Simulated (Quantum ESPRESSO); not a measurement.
**FePt (c/a = 1.322) with spin–orbit coupling along several axes**

Wanted: the anisotropy energy of FePt (c/a = 1.322) and its cost.

Calculated with Quantum ESPRESSO 7.5; PBE; plane waves with PseudoDojo 0.4.1 SR PBE standard potentials, then spin–orbit coupling on the fully relativistic files of the same set.

## 1. The structure

The structure is tetragonal, space group P4/mmm (No. 123). The conventional cell has a = 2.751 Å, b = 2.751 Å, c = 3.639 Å, α = 90.00°, β = 90.00°, γ = 90.00°. Fe has 8 Pt at 2.66 Å and 4 Fe at 2.75 Å nearest. Nearest to Pt lie 8 Fe at 2.66 Å and 4 Pt at 2.75 Å. Farther neighbours are not listed.

The lattice constants were typed from memory of published values and not checked against a source; the cell is strained from them at fixed volume.

## 2. Collinear run on scalar-relativistic files

File pw.in:

```
&CONTROL
  calculation = 'scf'
  prefix = 'pwscf'
  outdir = './tmp'
  pseudo_dir = './pseudo'
  disk_io = 'low'
/
&SYSTEM
  ibrav = 0
  celldm(1) = 8
  nat = 2
  ntyp = 2
  ecutwfc = 76
  nbnd = 26
  occupations = 'smearing'
  smearing = 'fd'
  degauss = 0.00367493
  nspin = 2
  starting_magnetization(1) = 0.175
  starting_magnetization(2) = 0
/
&ELECTRONS
  conv_thr = 4d-11
  electron_maxstep = 150
  mixing_beta = 0.3
/
ATOMIC_SPECIES
Fe     55.8450 Fe.upf
Pt    195.0840 Pt.upf
CELL_PARAMETERS alat
   0.6499309076691    0.0000000000000    0.0000000000000
   0.0000000000000    0.6499309076691    0.0000000000000
   0.0000000000000    0.0000000000000    0.8595277548401
ATOMIC_POSITIONS crystal
Fe      0.0000000000    0.0000000000    0.0000000000
Pt      0.5000000000    0.5000000000    0.5000000000
K_POINTS automatic
10 10 10 0 0 0
```

Started as:

```sh
OMP_NUM_THREADS=1 mpirun -n 4 pw.x -nk 4 -in pw.in > pw.out
```

The log of the run:

```text
Program PWSCF v.7.5 starts

     Message from routine setup:
     using ibrav=0 with symmetry is DISCOURAGED, use correct ibrav instead

     K-points division:     npool     =       4
     Subspace diagonalization in iterative solution of the eigenvalue problem:

     G-vector sticks info
     --------------------
     sticks:   dense  smooth     PW     G-vecs:    dense   smooth      PW
     Sum         665     665    197                16655    16655    2825

     Using Slab Decomposition

     bravais-lattice index     =            0
     lattice parameter (alat)  =       8.0000  a.u.
     unit-cell volume          =     185.8935 (a.u.)^3
     number of atoms/cell      =            2
     number of atomic types    =            2
     number of electrons       =        34.00
     number of Kohn-Sham states=           26
     kinetic-energy cutoff     =      76.0000  Ry
     charge density cutoff     =     304.0000  Ry
     scf convergence threshold =      4.0E-11
     mixing beta               =       0.3000
     number of iterations used =            8  plain     mixing
     Exchange-correlation= PBE
                           (   1   4   3   4   0   0   0)

     celldm(1)=   8.000000  celldm(2)=   0.000000  celldm(3)=   0.000000
     celldm(4)=   0.000000  celldm(5)=   0.000000  celldm(6)=   0.000000

     crystal axes: (cart. coord. in units of alat)
               a(1) = (   0.649931   0.000000   0.000000 )
               a(2) = (   0.000000   0.649931   0.000000 )
               a(3) = (   0.000000   0.000000   0.859528 )

     reciprocal axes: (cart. coord. in units 2 pi/alat)
               b(1) = (  1.538625  0.000000  0.000000 )
               b(2) = (  0.000000  1.538625  0.000000 )
               b(3) = (  0.000000  0.000000  1.163430 )

     PseudoPot. # 1 for Fe read from file:
     Fe.upf
     Pseudo is Norm-conserving + core correction, Zval = 16.0
     Generated using ONCVPSP code by D. R. Hamann
     Using radial grid of 1426 points,  6 beta functions with:
                l(1) =   0
                l(2) =   0
                l(3) =   1
                l(4) =   1
                l(5) =   2
                l(6) =   2

     PseudoPot. # 2 for Pt read from file:
     Pt.upf
     Pseudo is Norm-conserving + core correction, Zval = 18.0
     Generated using ONCVPSP code by D. R. Hamann
     Using radial grid of 1374 points,  8 beta functions with:
                l(1) =   0
                l(2) =   0
                l(3) =   1
                l(4) =   1
                l(5) =   2
                l(6) =   2
                l(7) =   3
                l(8) =   3

     atomic species   valence    mass     pseudopotential
     Fe               16.00    55.84500     Fe( 1.00)
     Pt               18.00   195.08400     Pt( 1.00)

     Starting magnetic structure
     atomic species   magnetization
     Fe              0.175
     Pt              0.000

     16 Sym. Ops., with inversion, found

   Cartesian axes

     site n.     atom                  positions (alat units)
         1        Fe     tau(   1) = (   0.0000000   0.0000000   0.0000000  )
         2        Pt     tau(   2) = (   0.3249655   0.3249655   0.4297639  )

     number of k points=   126  Fermi-Dirac smearing, width (Ry)=  0.0037

     Number of k-points >= 100: set verbosity='high' to print them.

     Dense  grid:    16655 G-vectors     FFT dimensions: (  30,  30,  40)

     Generating pointlists ...
     new r_m :   0.2595 (alat units)  2.0764 (a.u.) for type    1
     new r_m :   0.2595 (alat units)  2.0764 (a.u.) for type    2

     Initial potential from superposition of free atoms

     starting charge      33.9995, renormalised to      34.0000
     Starting wfcs are   20 randomized atomic wfcs +    6 random wfcs

     Self-consistent Calculation

     iteration #  1     ecut=    76.00 Ry     beta= 0.30
     Davidson diagonalization with overlap
     ethr =  1.00E-02,  avg # of iterations =  4.3

     total energy              =    -510.92607529 Ry
     estimated scf accuracy    <       2.41408862 Ry

     total magnetization       =     1.61 Bohr mag/cell
     absolute magnetization    =     1.67 Bohr mag/cell

     iteration #  2     ecut=    76.00 Ry     beta= 0.30
     Davidson diagonalization with overlap
     ethr =  7.10E-03,  avg # of iterations =  1.8

     total energy              =    -511.47207781 Ry
     estimated scf accuracy    <       5.98078353 Ry

     total magnetization       =     1.90 Bohr mag/cell
     absolute magnetization    =     1.98 Bohr mag/cell

     iteration #  3     ecut=    76.00 Ry     beta= 0.30
     Davidson diagonalization with overlap
     ethr =  7.10E-03,  avg # of iterations =  1.2

     total energy              =    -511.86562241 Ry
     estimated scf accuracy    <       0.24813390 Ry

     total magnetization       =     3.29 Bohr mag/cell
     absolute magnetization    =     3.32 Bohr mag/cell

     [... further iterations left out ...]

     iteration # 12     ecut=    76.00 Ry     beta= 0.30
     Davidson diagonalization with overlap
     ethr =  9.02E-11,  avg # of iterations =  2.2

     total energy              =    -511.89625975 Ry
     estimated scf accuracy    <          5.3E-09 Ry

     total magnetization       =     3.41 Bohr mag/cell
     absolute magnetization    =     3.59 Bohr mag/cell

     iteration # 13     ecut=    76.00 Ry     beta= 0.30
     Davidson diagonalization with overlap
     ethr =  1.55E-11,  avg # of iterations =  2.0

     total energy              =    -511.89625975 Ry
     estimated scf accuracy    <          9.7E-10 Ry

     total magnetization       =     3.41 Bohr mag/cell
     absolute magnetization    =     3.59 Bohr mag/cell

     iteration # 14     ecut=    76.00 Ry     beta= 0.30
     Davidson diagonalization with overlap
     ethr =  2.87E-12,  avg # of iterations =  2.0

     total energy              =    -511.89625975 Ry
     estimated scf accuracy    <          9.8E-11 Ry

     total magnetization       =     3.41 Bohr mag/cell
     absolute magnetization    =     3.59 Bohr mag/cell

     iteration # 15     ecut=    76.00 Ry     beta= 0.30
     Davidson diagonalization with overlap
     ethr =  2.89E-13,  avg # of iterations =  2.0

     Magnetic moment per site  (integrated on atomic sphere of radius R)
     atom   1 (R=0.260)  charge= 14.6928  magn=  3.0522
     atom   2 (R=0.260)  charge= 15.7504  magn=  0.4279

     End of self-consistent calculation

     Number of k-points >= 100: set verbosity='high' to print the bands.

     the Fermi energy is    20.7872 ev

!    total energy              =    -511.89625975 Ry
     estimated scf accuracy    <          2.0E-11 Ry
     smearing contrib. (-TS)   =      -0.00063964 Ry
     internal energy E=F+TS    =    -511.89562011 Ry

     The total energy is F=E-TS. E is the sum of the following terms:
     one-electron contribution =    -162.18885302 Ry
     hartree contribution      =     102.67036234 Ry
     xc contribution           =     -83.19083886 Ry
     ewald contribution        =    -369.18629057 Ry

     total magnetization       =     3.41 Bohr mag/cell
     absolute magnetization    =     3.59 Bohr mag/cell

     convergence has been achieved in  15 iterations

=------------------------------------------------------------------------------=
   JOB DONE.
=------------------------------------------------------------------------------=
```

Wall time 62 s (4 MPI ranks of Arm Neoverse V1, shared host); peak memory 0.43 GiB; 4.1 min of CPU time.

Spin moment in the atom's sphere by atom:

```csv
atom,spin moment in the atom's sphere (μB)
Fe1,3.05
Pt2,0.43
```

Numbers from this step:

* smearing term TS: 0.008703 eV
* magnetization: 3.414 μB
* absolute magnetization: 3.593 μB
* final state: ferromagnetic

## 3. One pass along [001] on 10×10×10

Each pass runs in a folder of its own that holds a copy of a collinear save from that input. The collinear spin density is turned to the axis, and its potential is diagonalised once with spin–orbit coupling on fully relativistic PseudoDojo files; the sums over occupied states, with the smearing term, are then compared.

File pass.in:

```
&CONTROL
  calculation = 'nscf'
  prefix = 'pwscf'
  outdir = './tmp'
  pseudo_dir = './pseudo_fr'
  disk_io = 'nowf'
/
&SYSTEM
  ibrav = 0
  celldm(1) = 8
  nat = 2
  ntyp = 2
  ecutwfc = 76
  nbnd = 48
  occupations = 'smearing'
  smearing = 'fd'
  degauss = 0.00367493
  noncolin = .true.
  lspinorb = .true.
  lforcet = .true.
  starting_magnetization(1) = 0.175
  angle1(1) = 0
  angle2(1) = 0
  starting_magnetization(2) = 0
  angle1(2) = 0
  angle2(2) = 0
/
&ELECTRONS
  conv_thr = 4d-11
  electron_maxstep = 150
  mixing_beta = 0.3
  startingpot = 'file'
  startingwfc = 'random'
  diago_thr_init = 1d-09
  diago_full_acc = .true.
/
ATOMIC_SPECIES
Fe     55.8450 Fe.upf
Pt    195.0840 Pt.upf
CELL_PARAMETERS alat
   0.6499309076691    0.0000000000000    0.0000000000000
   0.0000000000000    0.6499309076691    0.0000000000000
   0.0000000000000    0.0000000000000    0.8595277548401
ATOMIC_POSITIONS crystal
Fe      0.0000000000    0.0000000000    0.0000000000
Pt      0.5000000000    0.5000000000    0.5000000000
K_POINTS automatic
10 10 10 0 0 0
```

Started as:

```sh
OMP_NUM_THREADS=1 mpirun -n 4 pw.x -nk 4 -in pass.in > pass.out
```

The log of the run:

```text
[banner, memory and clock lines left out]
Program PWSCF v.7.5 starts

     Fixed quantization axis for GGA:     0.000000    0.000000    1.000000
     Message from routine setup:
     using ibrav=0 with symmetry is DISCOURAGED, use correct ibrav instead

     bravais-lattice index     =            0
     lattice parameter (alat)  =       8.0000  a.u.
     unit-cell volume          =     185.8935 (a.u.)^3
     number of atoms/cell      =            2
     number of atomic types    =            2
     number of electrons       =        34.00
     number of Kohn-Sham states=           48
     kinetic-energy cutoff     =      76.0000  Ry
     charge density cutoff     =     304.0000  Ry
     Exchange-correlation= PBE
                           (   1   4   3   4   0   0   0)
     Noncollinear calculation with spin-orbit

     [... lines left out ...]
     PseudoPot. # 1 for Fe read from file:
     Fe.upf
     Pseudo is Norm-conserving + core correction, Zval = 16.0

     PseudoPot. # 2 for Pt read from file:
     Pt.upf
     Pseudo is Norm-conserving + core correction, Zval = 18.0

     atomic species   valence    mass     pseudopotential
     Fe               16.00    55.84500     Fe( 1.00)
     Pt               18.00   195.08400     Pt( 1.00)

     16 Sym. Ops., with inversion, found

   Cartesian axes

     site n.     atom                  positions (alat units)
         1        Fe     tau(   1) = (   0.0000000   0.0000000   0.0000000  )
         2        Pt     tau(   2) = (   0.3249655   0.3249655   0.4297639  )

     number of k points=   126  Fermi-Dirac smearing, width (Ry)=  0.0037

     Number of k-points >= 100: set verbosity='high' to print them.

     Dense  grid:    16655 G-vectors     FFT dimensions: (  30,  30,  40)

     Generating pointlists ...
     new r_m :   0.2595 (alat units)  2.0764 (a.u.) for type    1
     new r_m :   0.2595 (alat units)  2.0764 (a.u.) for type    2
     Message from routine read_rhog:
     some spin components not found

 -----------
Spin angles Theta, Phi (degree) =   0.0000  0.0000
 -----------

     The potential is recalculated from file :
     [... lines left out ...]
     Starting wfcs are random

     Band Structure Calculation
     Davidson diagonalization with overlap

     ethr =  1.00E-09,  avg # of iterations = 32.5

     End of band structure calculation

     Number of k-points >= 100: set verbosity='high' to print the bands.

     the Fermi energy is    20.8477 ev
     (compare with:    20.7872 eV, computed in scf)
```

The job ended after 93 s (4 MPI ranks; peak memory 0.28 GiB; 6.2 min of CPU time).

## 4. One pass along [100] on 10×10×10

Edit pass.in of step 3 so:

```diff
@@ -21,6 +21,6 @@
   starting_magnetization(1) = 0.175
-  angle1(1) = 0
+  angle1(1) = 90
   angle2(1) = 0
   starting_magnetization(2) = 0
-  angle1(2) = 0
+  angle1(2) = 90
   angle2(2) = 0
```

The log of the run:

```text
     [... lines left out ...]
Program PWSCF v.7.5 starts
     [... lines left out ...]
     number of atoms/cell      =            2
     [... lines left out ...]
     number of electrons       =        34.00
     number of Kohn-Sham states=           48
     kinetic-energy cutoff     =      76.0000  Ry
     charge density cutoff     =     304.0000  Ry
     [... lines left out ...]
     Noncollinear calculation with spin-orbit
     [... lines left out ...]
      8 Sym. Ops., with inversion, found
     [... lines left out ...]
     number of k points=   216  Fermi-Dirac smearing, width (Ry)=  0.0037
     [... lines left out ...]
Spin angles Theta, Phi (degree) =  90.0000  0.0000
     [... lines left out ...]
     the Fermi energy is    20.8379 ev
     (compare with:    20.7872 eV, computed in scf)
```

Wall time 2.5 min (4 MPI ranks); peak memory 0.28 GiB; 10 min of CPU time.

## 5. One pass along [001] on 14×14×14

Edit pass.in of step 4 so:

```diff
@@ -21,6 +21,6 @@
   starting_magnetization(1) = 0.175
-  angle1(1) = 90
+  angle1(1) = 0
   angle2(1) = 0
   starting_magnetization(2) = 0
-  angle1(2) = 90
+  angle1(2) = 0
   angle2(2) = 0
@@ -47,2 +47,2 @@
 K_POINTS automatic
-10 10 10 0 0 0
+14 14 14 0 0 0
```

The log of the run:

```text
     [... lines left out ...]
Program PWSCF v.7.5 starts
     [... lines left out ...]
     number of atoms/cell      =            2
     [... lines left out ...]
     number of electrons       =        34.00
     number of Kohn-Sham states=           48
     kinetic-energy cutoff     =      76.0000  Ry
     charge density cutoff     =     304.0000  Ry
     [... lines left out ...]
     Noncollinear calculation with spin-orbit
     [... lines left out ...]
     16 Sym. Ops., with inversion, found
     [... lines left out ...]
     number of k points=   288  Fermi-Dirac smearing, width (Ry)=  0.0037
     [... lines left out ...]
Spin angles Theta, Phi (degree) =   0.0000  0.0000
     [... lines left out ...]
     the Fermi energy is    20.8357 ev
     (compare with:    20.7872 eV, computed in scf)
```

Run time: 3.5 min. Hardware: 4 MPI ranks; peak memory 0.29 GiB; 14 min of CPU time.

## 6. One pass along [100] on 14×14×14

Edit pass.in of step 5 so:

```diff
@@ -21,6 +21,6 @@
   starting_magnetization(1) = 0.175
-  angle1(1) = 0
+  angle1(1) = 90
   angle2(1) = 0
   starting_magnetization(2) = 0
-  angle1(2) = 0
+  angle1(2) = 90
   angle2(2) = 0
```

The log of the run:

```text
     [... lines left out ...]
Program PWSCF v.7.5 starts
     [... lines left out ...]
     number of atoms/cell      =            2
     [... lines left out ...]
     number of electrons       =        34.00
     number of Kohn-Sham states=           48
     kinetic-energy cutoff     =      76.0000  Ry
     charge density cutoff     =     304.0000  Ry
     [... lines left out ...]
     Noncollinear calculation with spin-orbit
     [... lines left out ...]
      8 Sym. Ops., with inversion, found
     [... lines left out ...]
     number of k points=   512  Fermi-Dirac smearing, width (Ry)=  0.0037
     [... lines left out ...]
Spin angles Theta, Phi (degree) =  90.0000  0.0000
     [... lines left out ...]
     the Fermi energy is    20.8320 ev
     (compare with:    20.7872 eV, computed in scf)
```

The job ended after 6 min (4 MPI ranks; peak memory 0.29 GiB; 24 min of CPU time).

## 7. The smearing term

The sum of energies times occupations is what pw.x prints as eband (for fewer than 100 k points). With Fermi–Dirac smearing the quantity to compare holds −TS as well, computed here from the energies and weights in the run's XML file (meV a cell, from the first axis, mesh 14×14×14):

```csv
axis,plain sum,−TS,free energy
[001],0.0000,0.0000,0.0000
[100],2.4354,-0.2011,2.2343
```

## 8. Anisotropy

A pass yields neither state nor moment: for the force theorem these columns are the collinear run's. Anisotropy, by row:

```csv
way,mesh,axis,state,energy less the first axis' (meV a primitive cell),largest spin moment (μB),CPU time (s)
force theorem,10x10x10,[001],ferromagnetic,0,3.052,371.1
force theorem,10x10x10,[100],ferromagnetic,2.118,3.052,611.4
force theorem,14x14x14,[001],ferromagnetic,0,3.052,828.9
force theorem,14x14x14,[100],ferromagnetic,2.234,3.052,1446
```

## 9. Results

```yaml
state: ferromagnetic
largest_spin_moment: 3.05 μB
easy_axis_of_those_tried_on_this_mesh: [001]
energy_along_100_less_001_force_theorem: 2.23 meV a primitive cell, 13 MJ/m³
```

On 14×14×14, leaving out the smearing term would shift a difference by 0.20 meV, against 2.2 meV for the largest. On this mesh the moments prefer [001] among the axes tried. By the force theorem the difference for the second axis goes 2.1 meV on 10×10×10 and 2.2 meV on 14×14×14, settled within a tenth between the last two meshes. Shape anisotropy is not included. The moments were started parallel in the primitive cell; if the crystal orders otherwise, its anisotropy is another. The cutoff lies under the 90 Ry that these files are usually run at.

[Logs and program files are shortened in this print: banners, set-up blocks, solver, clock and traceback lines can be left out without a mark of their own.]

[Logs are printed without paths, hosts, clocks, repeated set-up lines and the standing remarks that a program may print on its own settings, such as how far it seeks lower states.]

[Hosts, paths, dates, database ids (printed as entryN), source tags and the programs' standing remarks are cut or masked in the printed files.]

[Where a cell is said to come from a database of computed structures, the database is the Materials Project.]
